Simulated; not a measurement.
# Simulated STM of 2H-CrSTe on Al(111), part 4 of 4

What would an STM show on 2H-CrSTe on Al(111) at several biases?

Plane-wave DFT, PBE-D3(BJ), built-in PAW (the session's first sound run).

So far, work function, upper face (eV): step 2 (relaxation, PBE D3(BJ)) 5.48; step 3 (band densities for the images, PBE D3(BJ)) 5.48; step 4 (another functional: hamiltonian.xc = "r2scan") 5.66; step 5 (another functional: hamiltonian.xc = "lda") 5.71.

## 7. The same run with other settings: scf.convergence.dr2_threshold = 1e-06

Level of this step: plane-wave DFT, PBE-D3(BJ), built-in PAW; Tersoff-Hamann images.

Another changed input: it repeats the earlier run that gave the images with scf.convergence.dr2_threshold from 1e-09 to 1e-06; its output block differs too.

input.yaml

```yaml
crystal:
  lattice:
    - [5.8283509675, 0.0, 0.0]
    - [-2.9141754837, 5.0475, 0.0]
    - [0.0, 0.0, 30.0884168657]
  atoms:
    - { symbol: Al, position: [0.0, 0.0, 0.282500739] }
    - { symbol: Al, position: [0.0, 0.5, 0.282500739] }
    - { symbol: Al, position: [0.5, 0.0, 0.282500739] }
    - { symbol: Al, position: [0.5, 0.5, 0.282500739] }
    - { symbol: Al, position: [0.3333333333, 0.1666666667, 0.3602139866] }
    - { symbol: Al, position: [0.3333333333, 0.6666666667, 0.3602139866] }
    - { symbol: Al, position: [0.8333333333, 0.1666666667, 0.3602139866] }
    - { symbol: Al, position: [0.8333333333, 0.6666666667, 0.3602139866] }
    - { symbol: Al, position: [0.1669818397, 0.33311587, 0.4340011306] }
    - { symbol: Al, position: [0.1666666667, 0.8333333333, 0.4345815105] }
    - { symbol: Al, position: [0.66688413, 0.3338659696, 0.4340011306] }
    - { symbol: Al, position: [0.6661340304, 0.8330181603, 0.4340011306] }
    - { symbol: Al, position: [-0.0009280632, -0.0008956446, 0.5091407812] }
    - { symbol: Al, position: [0.0008956446, 0.4999675814, 0.5091407812] }
    - { symbol: Al, position: [0.5000324186, 0.0009280632, 0.5091407812] }
    - { symbol: Al, position: [0.5, 0.5, 0.5111978891] }
    - { symbol: Te, position: [0.5, 0.5, 0.6065919821] }
    - { symbol: Te, position: [0.8333333333, 0.1666666667, 0.6039185056] }
    - { symbol: Te, position: [0.1666666667, 0.8333333333, 0.6038928224] }
    - { symbol: Cr, position: [0.4999012604, 0.8377797205, 0.6644092108] }
    - { symbol: Cr, position: [0.8378784601, 0.5000987396, 0.6644092108] }
    - { symbol: Cr, position: [0.1622202795, 0.1621215399, 0.6644092108] }
    - { symbol: S, position: [0.5, 0.5, 0.7065102338] }
    - { symbol: S, position: [0.8333333333, 0.1666666667, 0.7072791159] }
    - { symbol: S, position: [0.1666666667, 0.8333333333, 0.7073053615] }
kpoints:
  mp_grid: { grid: [12, 12, 1] }
hamiltonian:
  xc: pbe
  dispersion: d3bj
scf:
  occupations: { method: fermi_dirac, width: 0.05 }
  convergence: { dr2_threshold: 1.0e-06 }
  n_extra_bands: 46
efield:
  axis: 3
  dipole_correction: true
  ramp_position: 0.97
  ramp_width: 0.06
output:
  band_densities: [{ e_range: [-1.0, 0] }, { e_range: [0, 1.0] }]
  write_potential: true
  write_density: true
  volumetric_format: npy
```

The run is started by

```
dft run input.yaml --threads 4 --pin off --max-ram 12288MiB --backend cpu --events-out ev --progress --plain --runs-dir out
```

Numbers of over 12 decimals in the logs are rounded to 6 here.

The program printed:

```text
[...]
Crystal: 25 atoms, lattice volume = 885.159 Å³
Basis set: ecut = 420 eV, 17321 PW (Γ)
Bands: 124, of which v1, the nominal top of the filled ones, is band 78 counted from 1 (77 counted from 0)
Symmetry: 3 space group operations
[...]
k-points: 26 of 144 (time reversal used)
[...]
SCF iter   1: F=—  HF=-42386.972254 eV  |F-HF|=—  |Δ(HF+E_count)|=         —  Δρ=7.56e-3  dr2=8.92e0  ethr=1.77e-3  p=-0.277 e·Å  D=-5.66e-2 V/Å  ΔV_dip=1.70 eV  dr2_dipole=4.61e0  V_vac-E_F(+/−)=5.53/3.83 eV  ⟨swp⟩=7.3  Hψ=15512  notcnv=0  defer=478
[...]
SCF iter   9: F=-42386.849104 eV  HF=-42386.849104 eV  |F-HF|=5.09e-7  |Δ(HF+E_count)|=   3.74e-8  Δρ=2.26e-6  dr2=4.44e-7  ethr=6.41e-10  p=-0.240 e·Å  D=-4.91e-2 V/Å  ΔV_dip=1.48 eV  dr2_dipole=1.07e-7  V_vac-E_F(+/−)=5.48/4.01 eV  ⟨swp⟩=22.9  Hψ=18546  notcnv=0
SCF 1 converged in 9 iterations: F = -42386.849104 eV  dr2 = 4.44e-7
[...]
SCF converged after 9 iterations
Free energy (F): -42386.849104 eV
[...]
Internal energy: -42386.744767 eV  (E = F + TS)
E sigma→0 (E₀):  -42386.796935 eV
Entropy (-TS):   -0.104337 eV (-4.173 meV/atom)
Fermi energy:    2.353510 eV
Dipole field:    D = -0.048847 V/Å  (p = -0.238944 e·Å, saw-weighted, corrected)
Work function:   Φ+ = 5.4801 eV   Φ− = 4.0104 eV
[...]
--- Band table (eV; the first three rows and the last of 26) ---
  k-point 0: bands = [... 74 lower, 1.5347, 1.5347, 2.1370, 2.1370, 2.3664, 2.3664, 2.4777, 2.5315, ... 42 higher]
  k-point 1: bands = [... 74 lower, 1.4964, 1.5443, 1.7858, 1.9504, 2.2050, 2.3524, 2.3840, 2.4638, ... 42 higher]
  k-point 2: bands = [... 74 lower, 1.4816, 1.5723, 1.7228, 1.9476, 2.1602, 2.3985, 2.4212, 2.4314, ... 42 higher]
  k-point 25: bands = [... 74 lower, 1.6491, 1.7905, 1.8754, 2.4855, 2.7982, 2.8162, 2.8717, 2.9823, ... 42 higher]
--- Band densities, each state counted as filled ---
  window                                       electrons  max residual (eV)  cut levels
  e_range: [-1, 0]                             13.347222             1.3e-4           0
  e_range: [0, 1]                              16.763889             4.8e-4           0
```

It took 2.3 min on 4 threads of Arm Neoverse V1, shared host; peak memory 4.6 GiB; 9.1 min of CPU time.

This step gave:

* energy at zero smearing: -42386.7969 eV
* work function, upper face: 5.480 eV
* work function, lower face: 4.010 eV
* dipole along the normal: -0.2389 e·Å
* decay constant at -1 V: 1.313 Å⁻¹
* decay constant at +1 V: 1.196 Å⁻¹
* step between the vacuum levels: 1.470 eV

Tip height over the top atom over a1 and a2. Constant current at the density 7.301e-05 e/Å^3, sample bias -1 V.

Ten even steps from '_' (2.66 Å) to '@' (3.20 Å):
```
==++##%%%%%%%%##++==::::==++******++====
**##%%@@@@@@%%##++::....::====++========
##%%@@@@@@@@%%**==..____::--==========++
##%%@@@@@@%%##++::____..----==========**
##%%@@@@%%##**==::..::--==++++======++**
##%%%%%%##**==------++********++======**
**######**++======**####%%##**++==--==++
++++**++======++**##%%@@%%%%**==--::::==
============++**%%@@@@@@@@##**--..__..::
--==========**##%%@@@@@@%%##++::____..::
==========++**%%@@@@@@@@##**--..__..::==
**++======++**##%%@@%%%%**==--::::==++++
##**++==--==**####%%##**++----==++**####
##**==------++********++======**##%%%%%%
##**==::..::--==++++======++**##%%@@@@%%
##++::____..--============**##%%@@@@@@%%
**==..____::--==========++##%%@@@@@@@@%%
++::....::====++========**##%%@@@@@@%%##
==::::==++******++======++##%%%%%%%%##++
--==++**########**==--==++**########**==
```
Columns: a1 from 0 to 0.95; rows upwards: a2 from 0 to 0.95.

Tip height over the top atom over a1 and a2. Constant current at the density 5.970e-05 e/Å^3, sample bias +1 V.

Ten even steps from '_' (2.85 Å) to '@' (3.16 Å):
```
--==**##%%%%##**==--::::--==++++====--::
==**%%@@@@@@%%**==::__....::------::::--
**##@@@@@@@@##++--..____..::::::....::==
**%%@@@@@@%%**==..______..::::::..::--==
##%%@@@@%%##++::..__..::::----::::::--++
**##%%##**++--::..::--======----::::--++
++******==--::::::==++****++==--::::::==
========--::::--==**######**==::......--
------::::::--==**##%%%%##**==::____..::
::::::....::--++##%%%%%%##++--..______::
----::..::--==**##%%%%##**==::____..::--
====--::::--==**######**==::......--====
**==--::::::==++****++==--::::::==++****
**++--::..::--======----::::--++**##%%##
##++::..__..::::----::::::--++##%%@@@@%%
**==..______..::::::....--==**%%@@@@@@%%
++--..____..::::::::..::==**##@@@@@@@@##
==::__....::------::::--==**%%@@@@@@%%**
--::::--==++++====--::--==**##%%%%##**==
::--==++**##****==--::--==++**##****==--
```
Columns: a1 from 0 to 0.95; rows upwards: a2 from 0 to 0.95.

```tsv
quantity	this run	earlier run	difference
work function, upper face (eV)	5.480	5.483	-0.0032
work function, lower face (eV)	4.010	4.007	0.0033
dipole along the normal (e·Å)	-0.2389	-0.2400	0.0011
decay constant at -1 V (Å⁻¹)	1.313	1.313	8.3e-5
corrugation at -1 V, setpoint from 3 Å (Å)	0.5558	0.5558	3.2e-6
decay constant at +1 V (Å⁻¹)	1.196	1.196	8.2e-6
corrugation at +1 V, setpoint from 3 Å (Å)	0.3217	0.3217	-2.0e-5
```

Nothing in the table moves by 0.01 in its unit (for the dipole 0.5 % and 5e-5 e·Å). The run took 9 SCF cycles against 12.

## 8. Outcome

| Item | Value |
| --- | --- |
| work function | 5.48 eV |
| filled states, sample bias -0.3 V, setpoint the mean density at 3 Å | corrugation 0.33 Å, highest over S |
| filled states, sample bias -0.3 V, setpoint the mean density at 5 Å | corrugation 0.045 Å, highest over S |
| filled states, sample bias -1 V, setpoint the mean density at 3 Å | corrugation 0.56 Å, highest over S |
| filled states, sample bias -1 V, setpoint the mean density at 5 Å | corrugation 0.10 Å, highest over S |
| filled states, sample bias -2 V, setpoint the mean density at 3 Å | corrugation 0.52 Å, highest over S |
| filled states, sample bias -2 V, setpoint the mean density at 5 Å | corrugation 0.10 Å, highest over S |
| empty states, sample bias +0.3 V, setpoint the mean density at 3 Å | corrugation 0.23 Å, highest over S |
| empty states, sample bias +0.3 V, setpoint the mean density at 5 Å | corrugation 0.029 Å, highest over S |
| empty states, sample bias +1 V, setpoint the mean density at 3 Å | corrugation 0.32 Å, highest over S |
| empty states, sample bias +1 V, setpoint the mean density at 5 Å | corrugation 0.059 Å, highest over S |
| empty states, sample bias +2 V, setpoint the mean density at 3 Å | corrugation 0.18 Å, highest over S |
| empty states, sample bias +2 V, setpoint the mean density at 5 Å | corrugation 0.027 Å, highest over S |

What this shows: The bright spots lie over S in the filled states and over S in the empty states, with corrugations from 0.027 to 0.56 Å. Between 3 and 5 Å the density falls as exp(−2κz) with κ from 1.13 to 1.34 Å⁻¹, so the current drops by a factor of 9.5 to 15 per ångström. The Tersoff-Hamann model takes an s-wave tip and leaves out forces between tip and sample. The metal is strained in the plane to fit the layer, and one registry was run. The main runs have no spin polarisation; a magnetic state could lie lower and would change these results. Spin-orbit coupling is left out, which matters for the bands of elements this heavy.

[Logs are printed without paths, hosts, clocks, repeated set-up lines and the standing remarks that a program may print on its own settings, such as how far it seeks lower states.]

[Hosts, paths, dates, database ids (printed as entryN), source tags and the programs' standing remarks are cut or masked in the printed files.]
